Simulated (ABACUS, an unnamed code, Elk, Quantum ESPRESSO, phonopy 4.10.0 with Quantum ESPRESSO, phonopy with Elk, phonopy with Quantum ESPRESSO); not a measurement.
## SbP (Fm-3m): frozen phonons in the unit cell

Wanted: relaxed cell and Γ modes of SbP (Fm-3m), from more than one program.

Calculated with Quantum ESPRESSO 7.5; DFT LDA, plane waves, GBRV ultrasoft pseudopotentials (first level).

The structure was built from a prototype and need not be the compound's stable phase.

## Step 1: Starting point

Symmetry: Fm-3m, No. 225, cubic system. Conventional cell: a = 5.500 Å, b = 5.500 Å, c = 5.500 Å, α = 90.00°, β = 90.00°, γ = 90.00°. Sb has 6 P at 2.75 Å nearest. Nearest to P lie 6 Sb at 2.75 Å. Farther neighbours are not listed.

## Step 2: A probe with smearing

A cheap run with smearing and empty bands tells whether the crystal has a gap, which sets the smearing width and the k meshes later on.

This step: DFT LDA, scalar-relativistic, plane waves, PAW; PAW set soft_1 (unnamed code).

Input file input.yaml:

```yaml
crystal:
  lattice:
    - [0.0, 2.75, 2.75]
    - [2.75, 0.0, 2.75]
    - [2.75, 2.75, 0.0]
  atoms:
    - { symbol: Sb, position: [0.0, 0.0, 0.0] }
    - { symbol: P, position: [0.5, 0.5, 0.5] }
kpoints:
  mp_grid: { grid: [6, 6, 6] }
hamiltonian:
  xc: lda
  pseudopotentials: { kind: paw, paw: { folder: soft_1 }, xc_functional: pbe }
scf:
  occupations: { method: gaussian, width: 0.1 }
output:
  forces: true
  stress: true
  eigenvalues: true
```

On the command line:

```sh
> dft run input.yaml --threads 2 --pin off --max-ram 5120MiB --backend cpu --events-out ev --progress --plain --runs-dir out
```

Numbers of over 12 decimals in the logs are rounded to 6 here.

Log:

```text
Engine: dft, x86_64-unknown-linux-gnu
Pseudopotentials: kind: paw
Pseudopotential: Sb, paw, valence charge 15, recommended cutoff 420 eV (normal), soft_1/Sb.paw
Pseudopotential: P, paw, valence charge 5, recommended cutoff 420 eV (normal), soft_1/P.paw
Functional definition: SPW92
  exchange = slater_x
  correlation = pw_c
Crystal: 2 atoms, lattice volume = 41.594 Å³
Basis set: ecut = 420 eV, 869 PW (Γ)
Bands: 14, of which v1, the nominal top of the filled ones, is band 10 counted from 1 (9 counted from 0)
Symmetry: 48 space group operations
Space group: Fm-3m (ITA 225), of the structure as read, at distance tolerance 3.5e-5 Å
k-points: 16 of 216
Non-local potential: Sb, projectors of the file, l = 0: 2, l = 1: 2, l = 2: 2, l = 3: 1
Non-local potential: P, projectors of the file, l = 0: 2, l = 1: 2, l = 2: 1
PAW form: soft (Blöchl's): semilocal exchange-correlation on the pseudo side does not see the compensation charge
[...]
E_ewald      = -1714.442017
  E_core_change = 0.676162  (= ΣΔE_core)
  E_smearing   = -0.004738  (= −TS)
  E_closure    = 0.000000  (closes the sum)
  Σ components = -7061.678187   (vs F -7061.678187, Δ=0.00e0)
--- Forces (eV/Å), atoms counted from 1 ---
  atom   1  Sb     0.00000000    -0.00000000     0.00000000
  atom   2  P      0.00000000    -0.00000000    -0.00000000
  max |Σ_I F_I| component: 2.27e-30 eV/Å
--- Stress (GPa, compression-positive) ---
        1.654764      -0.000000      -0.000000
        0.000000       1.654764       0.000000
        0.000000       0.000000       1.654764
  P = ⅓ Tr σ = 1.6548 GPa (16.548 kbar)
--- Band table (eV; the first three rows and the last of 16) ---
  k-point 0: bands = [... 6 lower, 7.7054, 9.1828, 9.1828, 9.1828, 15.4995, 15.4995, 15.4995, 16.2334]
  k-point 1: bands = [... 6 lower, 5.5525, 9.2271, 9.2271, 10.5065, 13.8443, 13.8443, 14.2966, 16.5452]
  k-point 2: bands = [... 6 lower, 2.7322, 9.4908, 9.4908, 11.1686, 11.9004, 11.9004, 12.9695, 18.1867]
  k-point 15: bands = [... 6 lower, 2.2657, 4.6155, 5.8650, 9.4076, 13.9638, 14.7618, 17.9458, 18.2002]
[key lines of the parts left out:]
SCF converged after 6 iterations
Free energy (F): -7061.678187 eV
Fermi energy:    11.597394 eV
```

It took 0.38 s on 2 threads of AMD EPYC 7R13 (Zen 3), shared host; peak memory 0.29 GiB; 0.61 s of CPU time.

Worked out from the results:

| Item | Value |
| --- | --- |
| pressure | 1.655 GPa |
| volume per atom | 20.80 Å³ |
| gap on the k-mesh | 0 eV |

No gap opens on this mesh, so smearing is kept; the start stands at 1.7 GPa.

## Step 3: Relaxing the cell, ABACUS LDA

A level has its own equilibrium cell, which is sought here; levels that aren't relaxed below take the first one's cell. Plane waves with PseudoDojo NC potentials: the basis doesn't move with the atoms and converges with the cutoff.

This step: DFT LDA, scalar-relativistic, plane waves, PseudoDojo norm-conserving pseudopotentials (ABACUS 3.10.1).

Input file relax.py:

```python
import os
import numpy as np
from ase.io import read, write
import re
import subprocess
from ase.calculators.calculator import Calculator, all_changes
from ase.data import atomic_masses, atomic_numbers
from ase.units import Bohr, GPa
from ase.constraints import FixSymmetry
from ase.optimize import BFGS
from ase.filters import FrechetCellFilter

INPUT = """INPUT_PARAMETERS
calculation scf
basis_type pw
dft_functional lda
ecutwfc 88.0
pseudo_dir ../pseudo
smearing_method fd
smearing_sigma 0.00735
scf_thr 1e-10
scf_nmax 200
mixing_type broyden
mixing_beta 0.5
symmetry 1
cal_force 1
cal_stress 1
"""
KPT = "K_POINTS\n0\nGamma\n14 14 14 0 0 0\n"


class Abacus(Calculator):
    implemented_properties = ['energy', 'free_energy', 'forces', 'stress']

    def calculate(self, atoms=None, properties=None, system_changes=all_changes):
        super().calculate(atoms, properties, system_changes)
        a, d = self.atoms, self.directory
        elements = list(dict.fromkeys(a.symbols))
        stru = 'ATOMIC_SPECIES\n' + ''.join(f'{e} {atomic_masses[atomic_numbers[e]]:.4f} {e}.upf\n' for e in elements)
        stru += f'\nLATTICE_CONSTANT\n{1 / Bohr:.10f}\n\nLATTICE_VECTORS\n' + ''.join('%.10f %.10f %.10f\n' % tuple(v) for v in a.cell)
        stru += '\nATOMIC_POSITIONS\nDirect\n'
        for e in elements:
            x = a.get_scaled_positions(wrap=False)[a.symbols == e]
            stru += f'\n{e}\n0.0\n{len(x)}\n' + ''.join('%.10f %.10f %.10f 1 1 1\n' % tuple(v) for v in x)
        os.makedirs(d, exist_ok=True)
        for name, text in (('INPUT', INPUT), ('KPT', KPT), ('STRU', stru)):
            open(f'{d}/{name}', 'w').write(text)
        subprocess.run('abacus > abacus.out', shell=True, cwd=d, check=True)
        log = open(f'{d}/OUT.ABACUS/running_scf.log').read()
        if 'convergence has not been achieved' in log:
            raise RuntimeError('SCF not converged')
        rows = lambda head, n, k: np.array([l.split()[-3:] for l in log.split(head)[-1].split('\n') if len(l.split()) == k and re.search(r'\d\.\d', l)][:n], float)
        self.results['energy'] = self.results['free_energy'] = float(re.findall(r'!FINAL_ETOT_IS\s+(\S+)', log)[-1])
        self.results['forces'] = rows('TOTAL-FORCE (eV/Angstrom)', len(a), 4)
        if 'TOTAL-STRESS' in log:
            self.results['stress'] = -rows('TOTAL-STRESS (KBAR)', 3, 3).flat[[0, 4, 8, 5, 2, 1]] * 0.1 * GPa


def calculator(label):
    return Abacus(directory=label)

atoms = read('POSCAR')
atoms.set_constraint(FixSymmetry(atoms, symprec=1e-3))
atoms.calc = calculator('relax')
opt = BFGS(FrechetCellFilter(atoms), trajectory='relax.traj')
if not opt.run(fmax=0.002, steps=80):
    raise RuntimeError('relaxation not converged')
print('cell', atoms.cell.cellpar().round(4), 'volume per atom', round(atoms.get_volume() / len(atoms), 4))
```

Input file POSCAR:

```
Sb P 
 1.0000000000000000
     0.0000000000000000    2.7500000000000000    2.7500000000000000
     2.7500000000000000    0.0000000000000000    2.7500000000000000
     2.7500000000000000    2.7500000000000000    0.0000000000000000
 Sb  P  
   1   1
Direct
  0.0000000000000000  0.0000000000000000 -0.0000000000000000
  0.5000000000000000  0.5000000000000000  0.5000000000000000
```

On the command line:

```sh
> OMP_NUM_THREADS=2 python relax.py
```

Log:

```text
Info: Local MPI proc number: 1,OpenMP thread number: 2,Total thread number: 2,Local thread limit: 48
```

The run was cut off at its time limit.

The time allotted to this level ran out, so this level gives no phonons.

## Step 4: The level's own cell, Quantum ESPRESSO LDA

A level has its own equilibrium cell, which is sought here; levels that aren't relaxed below take the first one's cell. Plane waves with GBRV ultrasoft potentials: the basis doesn't move with the atoms and converges with the cutoff.

This step: DFT LDA, plane waves, GBRV ultrasoft pseudopotentials (Quantum ESPRESSO 7.5).

Input file relax.py:

```python
import os
import numpy as np
from ase.io import read, write
from ase.calculators.espresso import Espresso, EspressoProfile
from ase.constraints import FixSymmetry
from ase.optimize import BFGS
from ase.filters import FrechetCellFilter

def calculator(label):
    return Espresso(profile=EspressoProfile(command='mpirun -n 2 pw.x -nk 2', pseudo_dir=os.path.abspath('pseudo')), directory=label,
                    pseudopotentials={'Sb': 'Sb.upf', 'P': 'P.upf'}, kpts=(14, 14, 14),
                    input_data=dict(ecutwfc=54.0, ecutrho=324.0, occupations='smearing', smearing='fd', degauss=0.00735, conv_thr=1e-10,
                                    mixing_beta=0.7, electron_maxstep=200, tprnfor=True, tstress=True))

atoms = read('POSCAR')
atoms.set_constraint(FixSymmetry(atoms, symprec=1e-3))
atoms.calc = calculator('relax')
opt = BFGS(FrechetCellFilter(atoms), trajectory='relax.traj')
if not opt.run(fmax=0.002, steps=80):
    raise RuntimeError('relaxation not converged')
print('cell', atoms.cell.cellpar().round(4), 'volume per atom', round(atoms.get_volume() / len(atoms), 4))
```

POSCAR is that of step 3.

On the command line:

```sh
> python relax.py
```

Log:

```text
[clock times left out]
Step          Energy          fmax
BFGS:    0    -2722.754569        0.191807
BFGS:    1    -2722.755996        0.143973
BFGS:    2    -2722.757882        0.002465
BFGS:    3    -2722.757884        0.000116
cell [ 3.9108  3.9108  3.9108 60.     60.     60.    ] volume per atom 21.147
```

The steps of the relaxation:

```
step  energy less that of the first step (eV)  volume (Å³)
   1                                   0.0000        41.59
   2                                  -0.0014        41.77
   3                                  -0.0033        42.28
   4                                  -0.0033        42.29
```

```
conventional cell, symmetrised  before  after  change
                         a (Å)   5.500  5.531  +0.6 %
                         b (Å)   5.500  5.531  +0.6 %
                         c (Å)   5.500  5.531  +0.6 %
              volume (Å³/atom)   20.80  21.15  +1.7 %
```

The relaxed structure:

```
CELL_PARAMETERS angstrom
0.00000 2.76535 2.76535
2.76535 0.00000 2.76535
2.76535 2.76535 0.00000
ATOMIC_POSITIONS crystal
Sb 0.00000 0.00000 0.00000
P 0.50000 0.50000 0.50000
```

Worked out from the results:

* volume per atom: 21.15 Å³

The cutoff is raised for this step, since the stress converges more slowly than the forces and a low one would shrink the cell.

## Step 5: Forces on displaced atoms, Quantum ESPRESSO LDA (own cell)

At the zone centre all cells move alike, so single atoms of the unit cell are moved, by 0.01 Å along the few directions that symmetry leaves unlike.

Input file forces.py:

```python
import os
import numpy as np
from ase.io import read, write
from ase.calculators.espresso import Espresso, EspressoProfile
from glob import glob

def calculator(label):
    return Espresso(profile=EspressoProfile(command='mpirun -n 2 pw.x -nk 2', pseudo_dir=os.path.abspath('pseudo')), directory=label,
                    pseudopotentials={'Sb': 'Sb.upf', 'P': 'P.upf'}, kpts=(14, 14, 14),
                    input_data=dict(ecutwfc=40.0, ecutrho=240.0, occupations='smearing', smearing='fd', degauss=0.00735, conv_thr=1e-10,
                                    mixing_beta=0.7, electron_maxstep=200, tprnfor=True, tstress=False))

forces = []
for name in sorted(glob('POSCAR-*')):
    atoms = read(name, format='vasp')
    atoms.calc = calculator(name.replace('POSCAR', 'disp'))
    forces.append(atoms.get_forces())
    print(name, 'energy', round(atoms.get_potential_energy(), 6), 'eV  largest force', round(float(abs(forces[-1]).max()), 5), 'eV/A', flush=True)
np.save('forces.npy', np.array(forces))
```

Input file POSCAR:

```
Sb P 
 1.0000000000000000
     0.0000000000000000    2.7653479999999995    2.7653479999999990
     2.7653479999999999    0.0000000000000000    2.7653479999999995
     2.7653479999999999    2.7653479999999995    0.0000000000000000
 Sb  P  
   1   1
Direct
  0.0000000000000000  0.0000000000000000 -0.0000000000000000
  0.5000000000000000  0.5000000000000000  0.5000000000000000
```

Input file displace.py:

```python
import phonopy
from phonopy.interface.calculator import read_crystal_structure, write_supercells_with_displacements

cell, info = read_crystal_structure('POSCAR', interface_mode='vasp')
ph = phonopy.Phonopy(cell, supercell_matrix=[1, 1, 1], primitive_matrix='P')
ph.generate_displacements(distance=0.01)
write_supercells_with_displacements('vasp', ph.supercell, ph.supercells_with_displacements)
ph.save('phonopy_disp.yaml')
print(len(ph.supercells_with_displacements), 'displaced supercells of', len(ph.supercell), 'atoms')
```

On the command line:

```sh
> python displace.py
> python forces.py
```

Log:

```text
POSCAR-001 energy -2722.745906 eV  largest force 0.01669 eV/A
POSCAR-002 energy -2722.745867 eV  largest force 0.01667 eV/A
```

The largest force component is 0.017 eV/Å. The forces are taken at 40 Ry, well under the cutoff of the relaxation, so they carry a larger basis error.

## Step 6: Force constants by phonopy, Quantum ESPRESSO LDA (own cell)

Forces over shifts give the constants, symmetry fills in the rest, and the drift of the forces is removed so that the acoustic modes vanish at Γ.

Input file phonons.py:

```python
import numpy as np
import phonopy

ph = phonopy.load('phonopy_disp.yaml', produce_fc=False, is_nac=False)
f = np.load('forces.npy')
ph.forces = f - f.mean(axis=1, keepdims=True)
ph.produce_force_constants()
ph.symmetrize_force_constants()
ph.run_qpoints([[0, 0, 0]])
print('THz', np.round(ph.qpoints.frequencies[0], 3))
ph.set_irreps([0, 0, 0], degeneracy_tolerance=0.05)
ph.show_irreps()
```

On the command line:

```sh
> python phonons.py
```

Log:

```text
THz [-4.832 -4.832 -4.832 -0.    -0.     0.   ]

-------------------------------
  Irreducible representations
-------------------------------
q-point: [0. 0. 0.]
Point group: m-3m
Point group at q-point: m-3m

Original rotation matrices:

     1         2         3         4         5         6
 --------  --------  --------  --------  --------  --------
  1  0  0  -1  0  0   1  1  1  -1 -1 -1   0  1  0   0 -1  0
  0  1  0   0 -1  0   0  0 -1   0  0  1   1  0  0  -1  0  0
  0  0  1   0  0 -1  -1  0  0   1  0  0  -1 -1 -1   1  1  1

     7         8         9        10        11        12
 --------  --------  --------  --------  --------  --------
  0  0 -1   0  0  1  -1 -1 -1   1  1  1   0 -1  0   0  1  0
  1  1  1  -1 -1 -1   0  0  1   0  0 -1  -1  0  0   1  0  0
  0 -1  0   0  1  0   0  1  0   0 -1  0   0  0 -1   0  0  1

    13        14        15        16        17        18
 --------  --------  --------  --------  --------  --------
  0  0  1   0  0 -1  -1  0  0   1  0  0   0  0  1   0  0 -1
 -1 -1 -1   1  1  1   0 -1  0   0  1  0   1  0  0  -1  0  0
  1  0  0  -1  0  0   1  1  1  -1 -1 -1   0  1  0   0 -1  0

    19        20        21        22        23        24
 --------  --------  --------  --------  --------  --------
 -1  0  0   1  0  0  -1 -1 -1   1  1  1   0 -1  0   0  1  0
  1  1  1  -1 -1 -1   0  1  0   0 -1  0   0  0 -1   0  0  1
  0  0 -1   0  0  1   1  0  0  -1  0  0   1  1  1  -1 -1 -1

    25        26        27        28        29        30
 --------  --------  --------  --------  --------  --------
  0  1  0   0 -1  0   0  0 -1   0  0  1   1  0  0  -1  0  0
 -1 -1 -1   1  1  1   0 -1  0   0  1  0   0  0  1   0  0 -1
  0  0  1   0  0 -1  -1  0  0   1  0  0  -1 -1 -1   1  1  1

    31        32        33        34        35        36
 --------  --------  --------  --------  --------  --------
  1  1  1  -1 -1 -1   0  1  0   0 -1  0   0  0 -1   0  0  1
[...]
37        38        39        40        41        42
 --------  --------  --------  --------  --------  --------
[...]
43        44        45        46        47        48
 --------  --------  --------  --------  --------  --------
[...]
Transformation matrix:

 0.000  0.500  0.500
 0.500  0.000  0.500
 0.500  0.500  0.000

Rotation matrices after transformation matrix:

     E         i        C4        S4       C4^2       sgh
 --------  --------  --------  --------  --------  --------
[...]
C4        S4       C4^2       sgh       C2        sgd
 --------  --------  --------  --------  --------  --------
[...]
C4^2       sgh       C2        sgd       C3        S6
 --------  --------  --------  --------  --------  --------
[...]
C2        sgd       C3        S6        C4        S4
 --------  --------  --------  --------  --------  --------
[...]
C3        S6        C2        sgd       C3        S6
 --------  --------  --------  --------  --------  --------
[...]
C4        S4        C3        S6        C4        S4
 --------  --------  --------  --------  --------  --------
[...]
0  1  0   0 -1  0   0  0  1   0  0 -1   0  0  1   0  0 -1
  1  0  0  -1  0  0   1  0  0  -1  0  0   0 -1  0   0  1  0

    C3        S6        C2        sgd       C3        S6
 --------  --------  --------  --------  --------  --------
  0 -1  0   0  1  0  -1  0  0   1  0  0   0 -1  0   0  1  0
  0  0  1   0  0 -1   0  0  1   0  0 -1   0  0 -1   0  0  1
 -1  0  0   1  0  0   0  1  0   0 -1  0   1  0  0  -1  0  0

    C2        sgd       C3        S6        C4        S4
 --------  --------  --------  --------  --------  --------
 -1  0  0   1  0  0   0  1  0   0 -1  0   1  0  0  -1  0  0
  0  0 -1   0  0  1   0  0 -1   0  0  1   0  0 -1   0  0  1
  0 -1  0   0  1  0  -1  0  0   1  0  0   0  1  0   0 -1  0

Character table:

  1 (  -4.832): T1u
    ( 3,   0.0) ( 3, 180.0) ( 1,   0.0) ( 1, 180.0) ( 1, 180.0) ( 1,   0.0)
    ( 1,   0.0) ( 1, 180.0) ( 1, 180.0) ( 1,   0.0) ( 1, 180.0) ( 1,   0.0)
    ( 1, 180.0) ( 1,   0.0) ( 1, 180.0) ( 1,   0.0) ( 0,   0.0) ( 0,   0.0)
    ( 1, 180.0) ( 1,   0.0) ( 0,   0.0) ( 0,   0.0) ( 1,   0.0) ( 1, 180.0)
    ( 0,   0.0) ( 0,   0.0) ( 1, 180.0) ( 1,   0.0) ( 0,   0.0) ( 0,   0.0)
    ( 1,   0.0) ( 1, 180.0) ( 0,   0.0) ( 0,   0.0) ( 1,   0.0) ( 1, 180.0)
    ( 0,   0.0) ( 0,   0.0) ( 1, 180.0) ( 1,   0.0) ( 0,   0.0) ( 0,   0.0)
    ( 1, 180.0) ( 1,   0.0) ( 0,   0.0) ( 0,   0.0) ( 1,   0.0) ( 1, 180.0)

  4 (  -0.000): T1u
    ( 3,   0.0) ( 3, 180.0) ( 1,   0.0) ( 1, 180.0) ( 1, 180.0) ( 1,   0.0)
    ( 1,   0.0) ( 1, 180.0) ( 1, 180.0) ( 1,   0.0) ( 1, 180.0) ( 1,   0.0)
    ( 1, 180.0) ( 1,   0.0) ( 1, 180.0) ( 1,   0.0) ( 0,   0.0) ( 0,   0.0)
    ( 1, 180.0) ( 1,   0.0) ( 0,   0.0) ( 0,   0.0) ( 1,   0.0) ( 1, 180.0)
    ( 0,   0.0) ( 0,   0.0) ( 1, 180.0) ( 1,   0.0) ( 0,   0.0) ( 0,   0.0)
    ( 1,   0.0) ( 1, 180.0) ( 0,   0.0) ( 0,   0.0) ( 1,   0.0) ( 1, 180.0)
    ( 0,   0.0) ( 0,   0.0) ( 1, 180.0) ( 1,   0.0) ( 0,   0.0) ( 0,   0.0)
    ( 1, 180.0) ( 1,   0.0) ( 0,   0.0) ( 0,   0.0) ( 1,   0.0) ( 1, 180.0)
```

Numbers from this step:

```yaml
highest_optical_zone_centre_mode_no_lo_to_term: -161.2 cm⁻¹
lowest_optical_zone_centre_mode: -161.2 cm⁻¹
```

No LO-TO term; unit eigenvectors of the mass-weighted matrix. The modes at Γ (shares of kinetic energy by element, %) (negative means imaginary):

```
mode  frequency (cm⁻¹)  symmetry  Sb %  P %
   1            -161.2       T1u    20   80
   2            -161.2       T1u    20   80
   3            -161.2       T1u    20   80
   4               0.0       T1u    80   20
   5               0.0       T1u    80   20
   6               0.0       T1u    80   20
```

Displacements in mode 1 (-161.2 cm⁻¹), the largest set to 1:
```
Sb1  0.00  0.00 -0.25
P2   0.00  0.00  1.00
```

The lowest optical mode at Γ is imaginary, 161i cm⁻¹.

## Step 7: Forces on displaced atoms, Elk LDA

An all-electron basis needs no pseudopotential; its forces carry a basis error. Each shift is made both ways, which removes forces left at rest.

This step: DFT LDA, all-electron LAPW, scalar-relativistic valence (Elk 11.2.3 (patched)).

Input file forces.py:

```python
import os
import numpy as np
from ase.io import read, write
from ase.calculators.elk import ELK, ElkProfile
from glob import glob

def calculator(label):
    return ELK(profile=ElkProfile(command='elk', sppath=os.path.abspath('species') + '/'), directory=label, tasks=[0], xctype=3, ngridk=np.array((14, 14, 14)),
               rgkmax=8.0, gmaxvr=14.0, lmaxo=8, lmaxapw=10, stype=3, swidth=0.00367, epspot=1e-8, epsengy=1e-6, maxscl=200, mixtype=3, nempty=6)

forces = []
for name in sorted(glob('POSCAR-*')):
    atoms = read(name, format='vasp')
    atoms.calc = calculator(name.replace('POSCAR', 'disp'))
    forces.append(atoms.get_forces())
    print(name, 'energy', round(atoms.get_potential_energy(), 6), 'eV  largest force', round(float(abs(forces[-1]).max()), 5), 'eV/A', flush=True)
np.save('forces.npy', np.array(forces))
```

POSCAR is that of step 5.

Changes to displace.py since step 5:

```diff
@@ -5,3 +5,3 @@
 ph = phonopy.Phonopy(cell, supercell_matrix=[1, 1, 1], primitive_matrix='P')
-ph.generate_displacements(distance=0.01)
+ph.generate_displacements(distance=0.03, is_plusminus=True)
 write_supercells_with_displacements('vasp', ph.supercell, ph.supercells_with_displacements)
```

On the command line:

```sh
> python displace.py
> OMP_NUM_THREADS=2 python forces.py
```

Log:

```text
POSCAR-001 energy -185559.454724 eV  largest force 0.04452 eV/A
POSCAR-002 energy -185559.45471 eV  largest force 0.04423 eV/A
POSCAR-003 energy -185559.45471 eV  largest force 0.04423 eV/A
POSCAR-004 energy -185559.454724 eV  largest force 0.04452 eV/A
```

Worked out from the results:

```
net force left over, by displaced cell : 0, 0, 0, 0 eV/Å
```

The largest force component is 0.045 eV/Å.

[end of part 1 of 2]

[Host names and launcher messages were left out of these logs when they were recorded.]

[Logs are printed without paths, hosts, clocks, repeated set-up lines and the standing remarks that a program may print on its own settings, such as how far it seeks lower states.]

[Hosts, paths, dates, database ids (printed as entryN), source tags and the programs' standing remarks are cut or masked in the printed files.]
